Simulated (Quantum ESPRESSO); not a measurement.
# Band extrema and thermoelectric coefficients of AlN (2H polytype, cell built by hand), part 2 of 6

How do electrons and holes move in AlN (2H polytype, cell built by hand)? Find the band edges, their curvature and the transport coefficients against doping.

Quantum ESPRESSO 7.5; DFT PBEsol, scalar-relativistic, plane waves, GBRV ultrasoft pseudopotentials.

So far, gap on the ground-state mesh (eV): step 2 (a first look on a coarse mesh) 4.04.

## 3. Relaxation

Band edges move by tens of meV for each per cent of volume, so cell and ions are relaxed before anything is read from the bands.

relax.in reads:

```
 &control
    calculation='vc-relax',
    prefix='x',
    outdir='./tmp',
    pseudo_dir='./pseudo',
    tprnfor=.true.,
    tstress=.true.,
    forc_conv_thr=2.0d-05,
    etot_conv_thr=1.0d-07,
    nstep=40,
 /
 &system
    ibrav=0,
    nat=4,
    ntyp=2,
    ecutwfc=45.0,
    ecutrho=270.0,
    occupations='fixed',
    nbnd=10,
 /
 &electrons
    conv_thr=1.0d-11,
    mixing_beta=0.7,
    electron_maxstep=100,
 /
 &ions
 /
 &cell
    press_conv_thr=0.1,
 /
ATOMIC_SPECIES
 Al     26.9815  Al.upf
 N      14.0070  N.upf
CELL_PARAMETERS angstrom
     3.112000000    0.000000000    0.000000000
    -1.556000000    2.695071000    0.000000000
     0.000000000    0.000000000    5.081875000
ATOMIC_POSITIONS crystal
 Al     0.333333000   0.666667000   0.000000000
 Al     0.666667000   0.333333000   0.500000000
 N      0.333333000   0.666667000   0.375000000
 N      0.666667000   0.333333000   0.875000000
K_POINTS automatic
 9 9 4 0 0 0
```

The run is started by

```
OMP_NUM_THREADS=1 mpirun -n 4 pw.x -nk 4 -in relax.in > relax.out
```

The program printed:

```text
[banner, memory and clock lines left out]
Program PWSCF v.7.5

     Message from routine setup:
     using ibrav=0 with symmetry is DISCOURAGED, use correct ibrav instead

     G-vector sticks info

     bravais-lattice index     =            0
     lattice parameter (alat)  =       5.8808  a.u.
     unit-cell volume          =     287.6275 (a.u.)^3
     number of atoms/cell      =            4
     number of atomic types    =            2
     number of electrons       =        16.00
     number of Kohn-Sham states=           10
     kinetic-energy cutoff     =      45.0000  Ry
     charge density cutoff     =     270.0000  Ry
     scf convergence threshold =      1.0E-11
     mixing beta               =       0.7000
     number of iterations used =            8  plain     mixing
     energy convergence thresh.=      1.0E-07
     force convergence thresh. =      2.0E-05
     press convergence thresh. =      1.0E-01
     Exchange-correlation= SLA  PW   PSX  PSC
                           (   1   4  10   8   0   0   0)
     nstep                     =           40

     celldm(1)=   5.880828  celldm(2)=   0.000000  celldm(3)=   0.000000
     celldm(4)=   0.000000  celldm(5)=   0.000000  celldm(6)=   0.000000

     crystal axes: (cart. coord. in units of alat)
               a(1) = (   1.000000   0.000000   0.000000 )
               a(2) = (  -0.500000   0.866025   0.000000 )
               a(3) = (   0.000000   0.000000   1.632993 )

     reciprocal axes: (cart. coord. in units 2 pi/alat)
               b(1) = (  1.000000  0.577350 -0.000000 )
               b(2) = (  0.000000  1.154701  0.000000 )
               b(3) = (  0.000000 -0.000000  0.612372 )

     PseudoPot. # 1 for Al read from file:
     ./pseudo/Al.upf
     Pseudo is Ultrasoft + core correction, Zval =  3.0
     Using radial grid of  893 points,  3 beta functions with:
                l(1) =   0
                l(2) =   1
                l(3) =   2
     Q(r) pseudized with  8 coefficients,  rinner =    0.900   0.900   0.900
                                                       0.900   0.900

     PseudoPot. # 2 for N  read from file:
     ./pseudo/N.upf
     Pseudo is Ultrasoft + core correction, Zval =  5.0
     Using radial grid of  729 points,  4 beta functions with:
                l(1) =   0
                l(2) =   0
                l(3) =   1
                l(4) =   1
     Q(r) pseudized with  8 coefficients,  rinner =    0.900   0.900   0.900

     atomic species   valence    mass     pseudopotential
     Al                3.00    26.98150     Al( 1.00)
     N                 5.00    14.00700     N ( 1.00)

     12 Sym. Ops. (no inversion) found ( 6 have fractional translation)

   Cartesian axes

     site n.     atom                  positions (alat units)
         1        Al     tau(   1) = (  -0.0000005   0.5773505   0.0000000  )
         2        Al     tau(   2) = (   0.5000005   0.2886748   0.8164966  )
         3        N      tau(   3) = (  -0.0000005   0.5773505   0.6123725  )
         4        N      tau(   4) = (   0.5000005   0.2886748   1.4288691  )

     number of k points=    36
                       cart. coord. in units 2pi/alat
        k(    1) = (   0.0000000   0.0000000   0.0000000), wk =   0.0061728
        k(    2) = (   0.0000000   0.0000000   0.1530931), wk =   0.0123457
        k(    3) = (   0.0000000   0.0000000  -0.3061862), wk =   0.0061728
        k(    4) = (   0.0000000   0.1283001   0.0000000), wk =   0.0370370
        k(    5) = (   0.0000000   0.1283001   0.1530931), wk =   0.0740741
        k(    6) = (   0.0000000   0.1283001  -0.3061862), wk =   0.0370370
        k(    7) = (   0.0000000   0.2566001   0.0000000), wk =   0.0370370
        k(    8) = (   0.0000000   0.2566001   0.1530931), wk =   0.0740741
        k(    9) = (   0.0000000   0.2566001  -0.3061862), wk =   0.0370370
        k(   10) = (   0.0000000   0.3849002   0.0000000), wk =   0.0370370
        k(   11) = (   0.0000000   0.3849002   0.1530931), wk =   0.0740741
        k(   12) = (   0.0000000   0.3849002  -0.3061862), wk =   0.0370370
        k(   13) = (   0.0000000   0.5132003   0.0000000), wk =   0.0370370
        k(   14) = (   0.0000000   0.5132003   0.1530931), wk =   0.0740741
        k(   15) = (   0.0000000   0.5132003  -0.3061862), wk =   0.0370370
        k(   16) = (   0.1111111   0.1924501   0.0000000), wk =   0.0370370
[...]
Dense  grid:    21615 G-vectors     FFT dimensions: (  32,  32,  54)

     Smooth grid:    11753 G-vectors     FFT dimensions: (  25,  25,  48)

     Initial potential from superposition of free atoms

     starting charge      15.9953, renormalised to      16.0000
     Starting wfcs are   16 randomized atomic wfcs

     per-process dynamical memory:    22.4 Mb

     Self-consistent Calculation

     iteration #  1     ecut=    45.00 Ry     beta= 0.70
     Davidson diagonalization with overlap
     ethr =  1.00E-02,  avg # of iterations =  2.5

     total energy              =     -53.45724158 Ry
     estimated scf accuracy    <       1.13730792 Ry

     iteration #  2     ecut=    45.00 Ry     beta= 0.70
     Davidson diagonalization with overlap
     ethr =  7.11E-03,  avg # of iterations =  2.0

     total energy              =     -53.82540167 Ry
     estimated scf accuracy    <       0.76645626 Ry

     iteration #  3     ecut=    45.00 Ry     beta= 0.70
     Davidson diagonalization with overlap
     ethr =  4.79E-03,  avg # of iterations =  2.0

     total energy              =     -53.93564280 Ry
     estimated scf accuracy    <       0.00987683 Ry

     iteration #  4     ecut=    45.00 Ry     beta= 0.70
     Davidson diagonalization with overlap
     ethr =  6.17E-05,  avg # of iterations =  3.5

     total energy              =     -53.94071321 Ry
     estimated scf accuracy    <       0.01155511 Ry

     iteration #  5     ecut=    45.00 Ry     beta= 0.70
     Davidson diagonalization with overlap
     ethr =  6.17E-05,  avg # of iterations =  1.4

     total energy              =     -53.94141322 Ry
     estimated scf accuracy    <       0.00148999 Ry

     iteration #  6     ecut=    45.00 Ry     beta= 0.70
     Davidson diagonalization with overlap
     ethr =  9.31E-06,  avg # of iterations =  2.6

     total energy              =     -53.94138506 Ry
     estimated scf accuracy    <       0.00042967 Ry

     iteration #  7     ecut=    45.00 Ry     beta= 0.70
     Davidson diagonalization with overlap
     ethr =  2.69E-06,  avg # of iterations =  2.7

     total energy              =     -53.94151206 Ry
     estimated scf accuracy    <       0.00001068 Ry

[...]
1        Al     tau(   1) = (  -0.0000005   0.5778950  -0.0054404  )
         2        Al     tau(   2) = (   0.5004720   0.2889471   0.7960430  )
         3        N      tau(   3) = (  -0.0000005   0.5778950   0.6065530  )
         4        N      tau(   4) = (   0.5004720   0.2889471   1.4080364  )

     number of k points=    36
                       cart. coord. in units 2pi/alat
[...]
k(   29) = (   0.2220128   0.3845375   0.1559608), wk =   0.0740741
        k(   30) = (   0.2220128   0.3845375  -0.3119216), wk =   0.0370370
        k(   31) = (   0.2220128   0.5127167   0.0000000), wk =   0.0740741
        k(   32) = (   0.2220128   0.5127167   0.1559608), wk =   0.1481481
        k(   33) = (   0.2220128   0.5127167  -0.3119216), wk =   0.0740741
        k(   34) = (   0.3330193   0.5768063   0.0000000), wk =   0.0123457
        k(   35) = (   0.3330193   0.5768063   0.1559608), wk =   0.0246914
        k(   36) = (   0.3330193   0.5768063  -0.3119216), wk =   0.0123457

     Dense  grid:    21229 G-vectors     FFT dimensions: (  32,  32,  50)

     Smooth grid:    11585 G-vectors     FFT dimensions: (  25,  25,  48)

     Initial potential from superposition of free atoms

     starting charge      15.9953, renormalised to      16.0000
     Starting wfcs are   16 randomized atomic wfcs

     per-process dynamical memory:    25.1 Mb

     Self-consistent Calculation

[...]
total energy              =     -53.94289469 Ry
[...]
iteration # 13     ecut=    45.00 Ry     beta= 0.70
     Davidson diagonalization with overlap
     ethr =  2.89E-10,  avg # of iterations =  1.2

     total energy              =     -53.94289469 Ry
     estimated scf accuracy    <       0.00000001 Ry

     iteration # 14     ecut=    45.00 Ry     beta= 0.70
     Davidson diagonalization with overlap
     ethr =  9.11E-11,  avg # of iterations =  2.0

     total energy              =     -53.94289469 Ry
     estimated scf accuracy    <          9.1E-10 Ry

     iteration # 15     ecut=    45.00 Ry     beta= 0.70
     Davidson diagonalization with overlap
     ethr =  5.68E-12,  avg # of iterations =  2.6

     total energy              =     -53.94289469 Ry
     estimated scf accuracy    <          1.3E-11 Ry

     iteration # 16     ecut=    45.00 Ry     beta= 0.70
     Davidson diagonalization with overlap
     ethr =  1.00E-13,  avg # of iterations =  2.2

     total energy              =     -53.94289469 Ry
     estimated scf accuracy    <          1.1E-12 Ry

     iteration # 17     ecut=    45.00 Ry     beta= 0.70
     Davidson diagonalization with overlap
     ethr =  1.00E-13,  avg # of iterations =  1.0

     total energy              =     -53.94289469 Ry
     estimated scf accuracy    <          2.3E-13 Ry

     iteration # 18     ecut=    45.00 Ry     beta= 0.70
     Davidson diagonalization with overlap
     ethr =  1.00E-13,  avg # of iterations =  1.0

     total energy              =     -53.94289469 Ry
     estimated scf accuracy    <          1.2E-12 Ry

     iteration # 19     ecut=    45.00 Ry     beta= 0.70
     Davidson diagonalization with overlap
     ethr =  1.00E-13,  avg # of iterations =  1.0

     total energy              =     -53.94289469 Ry
     estimated scf accuracy    <          2.1E-13 Ry

     iteration # 20     ecut=    45.00 Ry     beta= 0.70
     Davidson diagonalization with overlap
     ethr =  1.00E-13,  avg # of iterations =  1.0

     End of self-consistent calculation

[...]
k =-0.0000-0.0000 0.1560 (  1466 PWs)   bands (ev):

[...]
k = 0.0000 0.0000-0.3119 (  1448 PWs)   bands (ev):

[...]
k =-0.0000 0.1282 0.0000 (  1433 PWs)   bands (ev):

[...]
k =-0.0000 0.1282 0.1560 (  1447 PWs)   bands (ev):

[...]
k =-0.0000 0.1282-0.3119 (  1452 PWs)   bands (ev):

[...]
k =-0.0000 0.2564 0.0000 (  1427 PWs)   bands (ev):

[...]
k =-0.0000 0.2564 0.1560 (  1445 PWs)   bands (ev):

[...]
k =-0.0000 0.2564-0.3119 (  1446 PWs)   bands (ev):

[...]
k =-0.0000 0.3845 0.0000 (  1445 PWs)   bands (ev):

[...]
k =-0.0000 0.3845 0.1560 (  1436 PWs)   bands (ev):

[...]
k =-0.0000 0.3845-0.3119 (  1448 PWs)   bands (ev):

[...]
k =-0.0000 0.5127 0.0000 (  1436 PWs)   bands (ev):

[...]
k =-0.0000 0.5127 0.1560 (  1448 PWs)   bands (ev):

[...]
k =-0.0000 0.5127-0.3119 (  1448 PWs)   bands (ev):

[...]
k = 0.1110 0.1923-0.3119 (  1450 PWs)   bands (ev):

[...]
k = 0.1110 0.3204-0.3119 (  1436 PWs)   bands (ev):

[...]
k = 0.1110 0.4486-0.3119 (  1436 PWs)   bands (ev):

[...]
k = 0.1110 0.5768 0.0000 (  1452 PWs)   bands (ev):

[...]
k = 0.1110 0.5768 0.1560 (  1438 PWs)   bands (ev):

[...]
k = 0.1110 0.5768-0.3119 (  1456 PWs)   bands (ev):

[...]
k = 0.2220 0.3845 0.0000 (  1442 PWs)   bands (ev):

[...]
k = 0.2220 0.3845 0.1560 (  1449 PWs)   bands (ev):

    -6.4257  -5.5785   2.1597   2.5106   4.1802   4.3354   5.1759   6.2441
    13.3105  13.8604

          k = 0.2220 0.3845-0.3119 (  1438 PWs)   bands (ev):

    -6.0169  -6.0169   2.1477   2.1477   4.3921   4.3921   5.8871   5.8871
    13.4245  13.4245

          k = 0.2220 0.5127 0.0000 (  1437 PWs)   bands (ev):

    -6.0222  -5.4364   1.9820   2.9906   3.6980   3.8280   5.0314   5.1912
    12.2544  14.6391

          k = 0.2220 0.5127 0.1560 (  1437 PWs)   bands (ev):

    -5.9240  -5.5052   1.8471   2.3719   3.3571   4.5295   5.0030   5.8939
    12.7382  14.3796

          k = 0.2220 0.5127-0.3119 (  1442 PWs)   bands (ev):

    -5.7000  -5.7000   1.8363   1.8363   3.7561   3.7561   6.0846   6.0846
    13.4698  13.4699

          k = 0.3330 0.5768 0.0000 (  1428 PWs)   bands (ev):

    -5.6357  -5.6356   2.0829   3.1505   3.1505   4.5011   4.5667   4.5667
    11.8859  15.2226

          k = 0.3330 0.5768 0.1560 (  1431 PWs)   bands (ev):

    -5.6126  -5.6126   2.3405   2.4916   2.4916   3.9942   5.4837   5.4837
    12.7362  15.0774

          k = 0.3330 0.5768-0.3119 (  1428 PWs)   bands (ev):

    -5.5892  -5.5892   2.0926   2.0926   3.0578   3.0578   6.1804   6.1804
    14.2789  14.2789

     highest occupied, lowest unoccupied level (ev):     7.0073   11.0830

!    total energy              =     -53.94289469 Ry
     estimated scf accuracy    <          7.6E-14 Ry

     The total energy is the sum of the following terms:
     one-electron contribution =      -2.18719221 Ry
     hartree contribution      =      11.26900366 Ry
     xc contribution           =     -19.57721958 Ry
     ewald contribution        =     -43.44748656 Ry

     convergence has been achieved in  20 iterations

     Forces acting on atoms (cartesian axes, Ry/au):

     atom    1 type  1   force =     0.00000000    0.00000000   -0.00000117
     atom    2 type  1   force =     0.00000000    0.00000000   -0.00000117
     atom    3 type  2   force =    -0.00000000   -0.00000000    0.00000117
     atom    4 type  2   force =    -0.00000000   -0.00000000    0.00000117

     Total force =     0.000002     Total SCF correction =     0.000000

     Computing stress (Cartesian axis) and pressure

          total   stress  (Ry/bohr**3)                   (kbar)     P=        0.12
   0.00000040  -0.00000000   0.00000000            0.06       -0.00        0.00
  -0.00000000   0.00000040   0.00000000           -0.00        0.06        0.00
   0.00000000   0.00000000   0.00000163            0.00        0.00        0.24

     XML data file, charge density, pseudopotentials, collected wavefunctions
```

Run time: 18 s. Hardware: 4 MPI ranks of Intel Xeon at 2.70GHz, shared host; peak memory 0.08 GiB; 69 s of CPU time.

Relaxation path:

| step | energy less that of the first step (eV) | largest force (eV/Å) | volume (Å³) |
| --- | --- | --- | --- |
| 1 | 0.0000 | 0.2110 | 42.62 |
| 2 | -0.0123 | 0.1636 | 41.96 |
| 3 | -0.0167 | 0.0965 | 41.80 |
| 4 | -0.0189 | 0.0192 | 41.84 |
| 5 | -0.0190 | 0.0008 | 41.90 |
| 6 | -0.0190 | 0.0002 | 41.92 |
| 7 | -0.0190 | 0.0002 | 41.92 |
| 8 | -0.0188 | 0.0000 | 41.92 |

| conventional cell, symmetrised | before | after | change |
| --- | --- | --- | --- |
| a (Å) | 3.112 | 3.115 | +0.1 % |
| b (Å) | 3.112 | 3.115 | +0.1 % |
| c (Å) | 5.082 | 4.988 | -1.8 % |
| volume (Å³/atom) | 10.66 | 10.48 | -1.7 % |

The atoms that moved most (Å, as changes of fractional coordinates times the final cell):

| atom | dx | dy | dz | length |
| --- | --- | --- | --- | --- |
| Al2 | 0.000 | 0.000 | -0.017 | 0.017 |
| N3 | 0.000 | 0.000 | 0.017 | 0.017 |
| N4 | 0.000 | 0.000 | 0.017 | 0.017 |
| Al1 | 0.000 | 0.000 | -0.017 | 0.017 |

Numbers from this step:

```
free energy                  : -733.9305 eV
energy per atom              : -183.4826 eV
volume per atom              : 10.48 Å³
pressure                     : 0.01200 GPa
gap on the ground-state mesh : 4.076 eV
```

The relaxation ends with a largest force of 3.0e-5 eV/Å.

(Part 2 of 6 ends here.)

[Launcher and loader lines and one remark on files are left out of these logs.]

[Logs are printed without paths, hosts, clocks, repeated set-up lines and the standing remarks that a program may print on its own settings, such as how far it seeks lower states.]

[Hosts, paths, dates, database ids (printed as entryN), source tags and the programs' standing remarks are cut or masked in the printed files.]
